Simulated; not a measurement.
# YN (model cell, started as CsCl type): a soft mode frozen in

Aim: this structure of YN (model cell, started as CsCl type) is to be tested for unstable modes, and one is followed downhill.

Method: DFT LDA, scalar-relativistic, plane waves, PAW.

The structure was built from a prototype and need not be the compound's stable phase.

## Step 1: The structure

The structure is cubic, space group Pm-3m (No. 221). Conventional cell: a = 2.932 Å, b = 2.932 Å, c = 2.932 Å, α = 90.00°, β = 90.00°, γ = 90.00°. Nearest to Y lie 8 N at 2.54 Å. Nearest to N lie 8 Y at 2.54 Å. Farther neighbours and most contacts between anions are not listed.

Structure file:

```cif
data_structure
_symmetry_space_group_name_H-M 'P 1'
_symmetry_Int_Tables_number 1
_cell_length_a 2.9320
_cell_length_b 2.9320
_cell_length_c 2.9320
_cell_angle_alpha 90.000
_cell_angle_beta 90.000
_cell_angle_gamma 90.000
_cell_volume 25.21
loop_
_atom_site_label
_atom_site_type_symbol
_atom_site_fract_x
_atom_site_fract_y
_atom_site_fract_z
_atom_site_occupancy
Y1 Y 0.00000 0.00000 0.00000 1
N2 N 0.50000 0.50000 0.50000 1
```

## Step 2: Phonons on a q mesh

The cell comes from relaxations at this level that are not shown. Stability and thermal properties need the whole zone. Linear response on a 4×4×4 q mesh gives force constants as far as a supercell of that size would.

Input file input.yaml:

```yaml
crystal:
  lattice:
    - [2.9320316301, 0.0, 0.0]
    - [0.0, 2.9320316301, 0.0]
    - [0.0, 0.0, 2.9320316301]
  atoms:
    - { symbol: "Y", position: [0.0, 0.0, 0.0] }
    - { symbol: "N", position: [0.5, 0.5, 0.5] }
kpoints:
  mp_grid: { grid: [12, 12, 12] }
hamiltonian:
  xc: lda
scf:
  occupations: { method: methfessel_paxton, width: 0.15 }
output:
  eigenvalues: true
phonons:
  method: dfpt
  qmesh: [4, 4, 4]
  temperatures: { t_max: 1000, t_step: 50 }
  qpath:
    path:
      - [[0.0, 0.0, 0.0], [0.0, 0.5, 0.0], [0.5, 0.5, 0.0], [0.0, 0.0, 0.0], [0.5, 0.5, 0.5], [0.0, 0.5, 0.0]]
      - [[0.5, 0.5, 0.5], [0.5, 0.5, 0.0]]
    npoints: 10
```

Run with:

```bash
> dft run input.yaml --threads 4 --pin off --max-ram 7168MiB --backend cpu --events-out ev --progress --plain --runs-dir out
```

Numbers of over 12 decimals in the logs are rounded to 6 here.

The program printed:

```text
Engine: dft, x86_64-unknown-linux-gnu
Pseudopotentials: kind: paw
Pseudopotential: Y, paw, valence charge 11, recommended cutoff 420 eV (normal), Y.paw
Pseudopotential: N, paw, valence charge 5, recommended cutoff 420 eV (normal), N.paw
Functional definition: SPW92
  exchange = slater_x
  correlation = pw_c
Crystal: 2 atoms, lattice volume = 25.206 Å³
Basis set: ecut = 420 eV, 485 PW (Γ), exchange–correlation on 40×40×40 points (8 copies of the dense FFT grid, shifted against one another)
Bands: 12, of which v1, the nominal top of the filled ones, is band 8 counted from 1 (7 counted from 0)
Symmetry: 48 space group operations
k-points: 84 of 1728
Non-local potential: Y, projectors of the file, l = 0: 3, l = 1: 2, l = 2: 2, l = 3: 1
Non-local potential: N, projectors of the file, l = 0: 2, l = 1: 2, l = 2: 1
PAW form: soft (Blöchl's): semilocal exchange-correlation on the pseudo side does not see the compensation charge
PAW frozen core: Y, regenerated for the run's functional, and the local potential with it (the file was generated under x = pbe(κ = 0.804, μ = 0.219515), c = pbe(β = 0.066725))
PAW frozen core: N, regenerated for the run's functional, and the local potential with it (the file was generated under x = pbe(κ = 0.804, μ = 0.219515), c = pbe(β = 0.066725))
PAW one-centre angular grid: Y, 590 points (default); XC on 64 Gauss nodes
PAW one-centre angular grid: N, 110 points (default); XC on 64 Gauss nodes
Initial density: superposition of atomic densities (neutral atoms: chi_scale 0, normalization atom), corrected by the library's trained network
Initial wavefunctions: pseudopotential atomic-orbital guess
Functional: x = slater, c = lda
SCF iter   1: F=—  HF=-4121.465863 eV  |F-HF|=—  |Δ(HF+E_count)|=         —  Δρ=8.30e-3  dr2=9.59e-3  ethr=1.77e-3  ⟨swp⟩=5.0  Hψ=5231  notcnv=0
preconditioner: auto → none  [metal: Δε(μ)=0.030 eV  Ē_g=16.872 eV  σ=0.150 eV  W_gap=0.17  n_scr=6 (ndim 8)  ℏωp=27.7 eV  f_vac=0.000  D(μ)=0.38/eV (n_scr^D=0)  sad-step TF]
SCF iter   2: F=—  HF=-4121.464048 eV  |F-HF|=—  |Δ(HF+E_count)|=   1.82e-3  S|Δr|=    0.00e0  Δρ=4.73e-3  dr2=3.28e-3  ethr=5.99e-5  ⟨swp⟩=1.0  Hψ=1685  notcnv=0
SCF iter   3: F=—  HF=-4121.463344 eV  |F-HF|=—  |Δ(HF+E_count)|=   7.04e-4  S|Δr|=    0.00e0  Δρ=4.95e-4  dr2=6.05e-5  ethr=2.05e-5  ⟨swp⟩=2.1  Hψ=1248  notcnv=0
SCF iter   4: F=—  HF=-4121.463325 eV  |F-HF|=—  |Δ(HF+E_count)|=   1.89e-5  S|Δr|=    0.00e0  Δρ=1.40e-4  dr2=3.77e-6  ethr=3.78e-7  ⟨swp⟩=2.5  Hψ=1696  notcnv=0
SCF iter   5: F=—  HF=-4121.463324 eV  |F-HF|=—  |Δ(HF+E_count)|=   2.08e-7  S|Δr|=    0.00e0  Δρ=2.77e-5  dr2=1.92e-7  ethr=2.36e-8  ⟨swp⟩=2.0  Hψ=1632  notcnv=0
SCF iter   6: F=—  HF=-4121.463325 eV  |F-HF|=—  |Δ(HF+E_count)|=   4.70e-7  S|Δr|=    0.00e0  Δρ=6.53e-6  dr2=1.05e-8  ethr=1.20e-9  ⟨swp⟩=2.4  Hψ=1578  notcnv=0
SCF iter   7: F=—  HF=-4121.463325 eV  |F-HF|=—  |Δ(HF+E_count)|=   2.16e-9  S|Δr|=    0.00e0  Δρ=1.48e-6  dr2=4.75e-10  ethr=6.55e-11  ⟨swp⟩=1.9  Hψ=1153  notcnv=0
SCF iter   8: F=-4121.463325 eV  HF=-4121.463325 eV  |F-HF|=1.82e-12  |Δ(HF+E_count)|=  9.19e-11  S|Δr|=    0.00e0  Δρ=7.17e-8  dr2=9.48e-13  ethr=1.00e-12  ⟨swp⟩=4.2  Hψ=4432  notcnv=0
SCF 1 converged in 8 iterations: F = -4121.463325 eV  dr2 = 9.48e-13
  greatest PAW one-centre occupation: 0.992 electrons in one spin orbital (limit 2), on the Y atom at site 0 (counted from 0), in its partial waves of l = 0
Initial density: read from a saved state, or passed on in memory by an earlier SCF of this step, an earlier step, the calling program or the single point that the run made first
iter 1 solved again at ethr=1.64e-7 eV; its pass at ethr=3.10e-3 eV (dr2=2.62e-5 eV) is discarded
SCF iter   1: F=—  HF=-4121.463326 eV  |F-HF|=—  |Δ(HF+E_count)|=         —  Δρ=4.51e-7  dr2=2.02e-11  ethr=1.64e-7  ⟨swp⟩=2.8  Hψ=7946  notcnv=0
eigensolver tolerance schedule: the retry pair's looser diagonalisation over-reported the residual by 1299952.02 of it (diagonalisation noise at an unbounded share of the residual, at the tolerance the schedule requests for it); recorded, not acted on — ethr = c·dr2/N_el stays at c = 1.0e-1
preconditioner: auto → none  [metal: Δε(μ)=0.005 eV  Ē_g=16.884 eV  σ=0.150 eV  W_gap=0.03  n_scr=6 (ndim 8)  ℏωp=27.7 eV  f_vac=0.000  D(μ)=0.37/eV (n_scr^D=0)]
SCF iter   2: F=—  HF=-4121.463325 eV  |F-HF|=—  |Δ(HF+E_count)|=   9.29e-7  S|Δr|=    0.00e0  Δρ=2.52e-7  dr2=7.15e-12  ethr=1.00e-12  ⟨swp⟩=2.0  Hψ=4447  notcnv=0
SCF iter   3: F=-4121.463325 eV  HF=-4121.463325 eV  |F-HF|=0.00e0  |Δ(HF+E_count)|=    0.00e0  S|Δr|=    0.00e0  Δρ=1.51e-7  dr2=2.36e-12  ethr=1.00e-12  ⟨swp⟩=1.0  Hψ=2352  notcnv=0
SCF 2 converged in 3 iterations: F = -4121.463325 eV  dr2 = 2.36e-12
phonons: the bands overlap, so this run is a metal and interpolates without the dipole-dipole term. If the crystal is really an insulator or semiconductor, its LO-TO splitting is missing
NSCF: frozen V_eff on 84 k-points
NSCF: frozen V_eff on 196 k-points
DFPT response loops at q = (0, 0, 0) (fractional): preconditioner auto → Kerker (q_TF=auto, 2.529 Å⁻¹) (partly filled bands, converged f_vac=0.000); β = 1.00, the filter's whole step (`scf.mixing.beta` (0.50) is not read by the response loops under this deck's `scf.mixing.preconditioner`; to damp them name `kerker` or `kerker_dos`, under which they read `scf.mixing.beta`, and type it under 1.00, their step now; both keys bind the ground state too); Broyden in place of MSR1
NSCF: frozen V_eff on 1176 k-points
DFPT response loops at q = (0, 0, 0.25) (fractional): mixed as the last ones told, above
NSCF: frozen V_eff on 686 k-points
DFPT response loops at q = (0, 0, -0.5) (fractional): mixed as the last ones told, above
NSCF: frozen V_eff on 2016 k-points
DFPT response loops at q = (0, 0.25, 0.25) (fractional): mixed as the last ones told, above
NSCF: frozen V_eff on 1176 k-points
DFPT response loops at q = (0, 0.25, -0.5) (fractional): mixed as the last ones told, above
NSCF: frozen V_eff on 686 k-points
DFPT response loops at q = (0, -0.5, -0.5) (fractional): mixed as the last ones told, above
NSCF: frozen V_eff on 1872 k-points
DFPT response loops at q = (0.25, 0.25, 0.25) (fractional): mixed as the last ones told, above
NSCF: frozen V_eff on 2016 k-points
DFPT response loops at q = (0.25, 0.25, -0.5) (fractional): mixed as the last ones told, above
NSCF: frozen V_eff on 1176 k-points
DFPT response loops at q = (0.25, -0.5, -0.5) (fractional): mixed as the last ones told, above
NSCF: frozen V_eff on 392 k-points
DFPT response loops at q = (-0.5, -0.5, -0.5) (fractional): mixed as the last ones told, above
SCF converged after 8 iterations
Stability not checked: this state was not tested for a lower state beside it, because cold or Methfessel-Paxton smearing, or corrected tetrahedra, fill the levels in a way that the test cannot read (fill_not_monotonic; see scf.lower_state_search)
Free energy (F): -4121.463325 eV
Harris-Foulkes:  -4121.463325 eV  (|F-HF|=1.82e-12)
Internal energy: -4121.463272 eV  (E = F + TS)
E sigma→0 (E₀):  -4121.463312 eV
Entropy (-TS):   -0.000053 eV (-0.027 meV/atom)
Fermi energy:    14.724439 eV
--- Per-component energies (eV) ---
  E_band       = -17.701175
  E_kinetic    = 439.657158
  E_local      = -500.826042  (includes V_loc(G=0)·N_el)
  E_nonlocal   = 100.569035
  E_hartree    = 148.808817
  E_xc         = -234.220980
  E_vxc        = -278.526779  (∫ρ·V_xc dr)
  E_paw        = -2842.036863  (= ΣΔE_a)
  E_vpaw       = -76.192249  (= ΣTr[D̂ρ^β])
  E_aug_tail   = 0.000090  (compensation charges beyond the density's cutoff)
  E_ewald      = -1233.824115
  E_core_change = 0.409630  (= ΣΔE_core)
  E_smearing   = -0.000053  (= −TS)
  E_closure    = -0.000000  (closes the sum)
  Σ components = -4121.463325   (vs F -4121.463325, Δ=0.00e0)
--- Band table (eV; the first three rows and the last of 84) ---
  k-point 0: bands = [... 4 lower, 1.0711, 13.9034, 13.9034, 14.8219, 14.8219, 14.8219, 20.4088, 22.1621]
  k-point 1: bands = [... 4 lower, 1.2081, 13.5485, 13.9680, 14.7242, 14.7242, 15.1345, 20.7595, 22.1579]
  k-point 2: bands = [... 4 lower, 1.5707, 12.6574, 14.1523, 14.4586, 14.4586, 16.0851, 21.5890, 22.1733]
  k-point 83: bands = [... 4 lower, 3.4789, 9.6366, 9.6366, 9.6366, 23.0535, 23.0535, 23.0535, 25.0319]
--- Phonons (Γ-DFPT): 2 representative perturbations + reference (Σ response iterations 5) ---
  ASR residual: 7.026e-5 → 0.000e0 eV/Å²; symmetrization residual: 9.933e-7 eV/Å²
  ASR residual per site (eV/Å²): 7.03e-5 2.49e-5
  Γ frequencies (cm⁻¹): -213.59 -213.59 -213.59 0.00 0.00 0.00
--- Phonons (arbitrary-q DFPT): 10 irreducible q on the 4×4×4 mesh ---
  q = [0.0000, 0.0000, 0.0000] (star 1, of the zone-centre solve; hermiticity 9.79e-7, symmetrization 1.01e-12): -213.59 -213.59 -213.59 -0.00 0.00 0.00
  q = [0.0000, 0.0000, 0.2500] (star 6, 4 solved perturbations in 1848 linear systems a pass and spin channel, the states on 588 of 1728 k-point pairs; hermiticity 1.31e-7, symmetrization 4.21e-14): -158.02 -158.02 60.10 60.10 196.07 452.44
  q = [0.0000, 0.0000, -0.5000] (star 3, 4 solved perturbations in 1078 linear systems a pass and spin channel, the states on 343 of 1728 k-point pairs; hermiticity 8.00e-9, symmetrization 2.13e-9): -153.92 -153.92 182.40 182.40 275.18 551.55
  q = [0.0000, 0.2500, 0.2500] (star 12, 4 solved perturbations in 3108 linear systems a pass and spin channel, the states on 1008 of 1728 k-point pairs; hermiticity 1.14e-7, symmetrization 5.69e-14): -145.81 -84.38 162.82 167.05 341.94 470.47
  q = [0.0000, 0.2500, -0.5000] (star 12, 6 solved perturbations on 588 of 1728 k-point pairs; hermiticity 9.40e-8, symmetrization 1.76e-9): -162.99 -124.14 138.92 244.44 369.62 502.76
  q = [0.0000, -0.5000, -0.5000] (star 3, 4 solved perturbations in 1078 linear systems a pass and spin channel, the states on 343 of 1728 k-point pairs; hermiticity 4.32e-8, symmetrization 1.28e-11): -271.34 -171.66 232.73 232.73 436.40 436.40
  q = [0.2500, 0.2500, 0.2500] (star 8, 2 solved perturbations on 936 of 1728 k-point pairs; hermiticity 7.03e-8, symmetrization 7.17e-14): 131.48 144.67 144.67 363.50 363.50 432.28
  q = [0.2500, 0.2500, -0.5000] (star 12, 4 solved perturbations in 3108 linear systems a pass and spin channel, the states on 1008 of 1728 k-point pairs; hermiticity 6.16e-8, symmetrization 1.84e-8): 117.90 124.03 224.96 327.40 384.61 475.93
  q = [0.2500, -0.5000, -0.5000] (star 6, 4 solved perturbations in 1848 linear systems a pass and spin channel, the states on 588 of 1728 k-point pairs; hermiticity 2.62e-8, symmetrization 1.20e-8): 100.24 216.86 216.86 339.90 445.55 445.55
  q = [-0.5000, -0.5000, -0.5000] (star 1, 2 solved perturbations on 196 of 1728 k-point pairs; hermiticity 1.03e-9, symmetrization 5.13e-10): 201.99 201.99 201.99 458.18 458.18 458.18
  sum rule: each row above includes the acoustic sum rule's correction from the zone centre's row sums; it moved no ω² by more than (0.70 cm⁻¹)²
  mesh force constants: q→R imaginary residual 6.56e-19; ASR residual 7.026e-5 → 0.000e0 eV/Å²; symmetrization residual 7.994e-15 eV/Å²
  interpolated dispersion: 62 rows × 6 modes
  density of states and harmonic sums: on the 24×24×24 q-mesh, interpolated from the force constants of a 4×4×4 supercell (no non-analytic term)
  largest difference from the sums on the solved wave vectors: F 9.07e-3 eV, S 8.95e-6 and C_V 2.43e-6 eV/K
  zero-point energy: 0.082490 eV/cell   skipped modes (ω ≤ 0): 589, of them read as no rigid motion or as one in doubt: 586 (1.219e0 modes/cell left out, lowest -271.34 cm⁻¹)   left out of the sums: 2.03e-1 of the cell's modes: C_V's classical limit lies that fraction below 3 k_B per atom; for a crystal, a wire or a layer, F and S can be off by more, and a phonons.interpolated_qmesh denser along its periods is the remedy for the sampling
```

Wall time 1.7 min (4 threads of Intel Xeon Platinum 8259CL at 2.50GHz (Skylake/Cascade Lake), shared host); peak memory 1.1 GiB; 6.3 min of CPU time.

The column dr2 measures how far the density is from self-consistency, as an energy; F and HF (Harris–Foulkes) agree once it is small.

Numbers from this step:

```yaml
volume_per_atom: 12.60 Å³
gap_on_the_k_mesh: 0 eV
sum_rule_residual_before_enforcement: 7.03e-5 eV/Å²
lowest_frequency_on_the_path: -271.3 cm⁻¹
point_group: m-3m
highest_frequency_on_the_path_or_at_a_solved_wavevector: 551.5 cm⁻¹
highest_optical_mode_at_the_zone_centre_no_lo_to_term: -213.6 cm⁻¹
lowest_optical_zone_centre_mode: -213.6 cm⁻¹
lowest_mode_on_the_q_mesh_acoustic_modes_at_gamma_apart: -271.3 cm⁻¹
```

Frequencies (cm⁻¹) solved at each irreducible wavevector; negative means imaginary. Frequencies by wavevector, by row:

```
q in reciprocal lattice units  star  mode 1  mode 2  mode 3  mode 4  mode 5  mode 6
                        0 0 0     1  -213.6  -213.6  -213.6       0       0       0
                     0 0 0.25     6    -158    -158    60.1    60.1   196.1   452.4
                     0 0 -0.5     3  -153.9  -153.9   182.4   182.4   275.2   551.5
                  0 0.25 0.25    12  -145.8   -84.4   162.8   167.1   341.9   470.5
                  0 0.25 -0.5    12    -163  -124.1   138.9   244.4   369.6   502.8
                  0 -0.5 -0.5     3  -271.3  -171.7   232.7   232.7   436.4   436.4
               0.25 0.25 0.25     8   131.5   144.7   144.7   363.5   363.5   432.3
               0.25 0.25 -0.5    12   117.9     124     225   327.4   384.6   475.9
               0.25 -0.5 -0.5     6   100.2   216.9   216.9   339.9   445.6   445.6
               -0.5 -0.5 -0.5     1     202     202     202   458.2   458.2   458.2
```

Interpolated from a 4×4×4 q mesh. The phonon branches at the labelled points (cm⁻¹):

```
    point  branch 1  branch 2  branch 3  branch 4  branch 5  branch 6
        Γ      -214      -214      -214         0         0         0
  halfway      -158      -158        60        60       196       452
        X      -154      -154       182       182       275       552
  halfway      -163      -124       139       244       370       503
        M      -271      -172       233       233       436       436
  halfway      -146       -84       163       167       342       470
        Γ      -214      -214      -214         0         0         0
  halfway       132       145       145       364       364       432
        R       202       202       202       458       458       458
  halfway       118       124       225       327       385       476
        X      -154      -154       182       182       275       552
jump to R       202       202       202       458       458       458
  halfway       100       217       217       340       446       446
        M      -271      -172       233       233       436       436
```

The phonon branches as a text plot (rows in cm⁻¹):

```
    534 |     ******                                  ****
    500 |    *      *      **                        *
    466 |   *        **  **  *              *********     ***
    432 |            *****    *        ******    ***       * ****
    397 |           *     *              **       * *       *
    363 |                  **        ** *          *
    329 |          *         * *                    **       *
    294 |  *      *           *        *             **
    260 |     ******                                   ***
    226 |    *      *******    *    ***           **** *    *****
    192 |   *  ***  **    ***   *          ********   ******
    157 | *   *              *          ***        *       **
    123 |  * *    *           * *   *  **           *         *
     89 |          *           *       *                     *
     54 |*  *                  *** * **              *
     20 | *        *               **
    -14 |*                       **
    -48 | **                    *
    -83 |         *          ***                      *
   -117 |                  **   *  **                  *      *
   -151 |   **********   ******* *                      **     **
   -186 |***        * *** *     ** *                           *
   -220 |*           *   *       **
   -254 |             ***                                       *
         Γ      X      M          Γ            R        X|R     M
```

Symmetry leaves 10 wavevectors to solve. The lowest mode among them, the acoustic zeros apart, lies at q = (0, -0.5, -0.5) and is imaginary, 271.3i cm⁻¹, so the energy falls along it.

## Step 3: The mode frozen in, largest atomic shift 0 Å

The mode followed lies at Γ with frequency 213.6i cm⁻¹ and is 3-fold degenerate, one of the unstable modes though not the softest. At small amplitude the distorted cell has space group no. 99 by a symmetry search on the positions. The undistorted cell that holds it gives the zero of energy on the same k mesh.

input.yaml, the sections that differ from step 2:

```yaml
output:
  forces: true
  stress: true
  eigenvalues: true
# crystal, kpoints, hamiltonian, scf: as in step 2
# phonons: removed
```

The program printed:

```text
[...]
Crystal: 2 atoms, lattice volume = 25.206 Å³
Basis set: ecut = 420 eV, 485 PW (Γ)
Bands: 12, of which v1, the nominal top of the filled ones, is band 8 counted from 1 (7 counted from 0)
Symmetry: 48 space group operations
[...]
k-points: 84 of 1728
[...]
--- Band table (eV; the first three rows and the last of 84) ---
  k-point 0: bands = [... 4 lower, 1.0712, 13.9034, 13.9034, 14.8219, 14.8219, 14.8219, 20.4088, 22.1620]
  k-point 1: bands = [... 4 lower, 1.2081, 13.5485, 13.9680, 14.7243, 14.7243, 15.1346, 20.7596, 22.1578]
  k-point 2: bands = [... 4 lower, 1.5708, 12.6574, 14.1523, 14.4586, 14.4586, 16.0851, 21.5891, 22.1733]
  k-point 83: bands = [... 4 lower, 3.4789, 9.6367, 9.6367, 9.6367, 23.0536, 23.0536, 23.0536, 25.0319]
[key lines of the parts left out:]
SCF converged after 6 iterations
Free energy (F): -4121.463324 eV
Fermi energy:    14.724462 eV
P = ⅓ Tr σ = 0.0010 GPa (0.010 kbar)
```

The job ended after 0.6 s (4 threads; peak memory 0.33 GiB; 1.6 s of CPU time).

This step gave:

```
pressure                         : 9.66e-4 GPa
energy from the undistorted cell : 0 meV/atom
```

The run ends at a pressure of 0.00 GPa.

[end of part 1 of 2]

[Logs are printed without paths, hosts, clocks, repeated set-up lines and the standing remarks that a program may print on its own settings, such as how far it seeks lower states.]

[Hosts, paths, dates, database ids (printed as entryN), source tags and the programs' standing remarks are cut or masked in the printed files.]
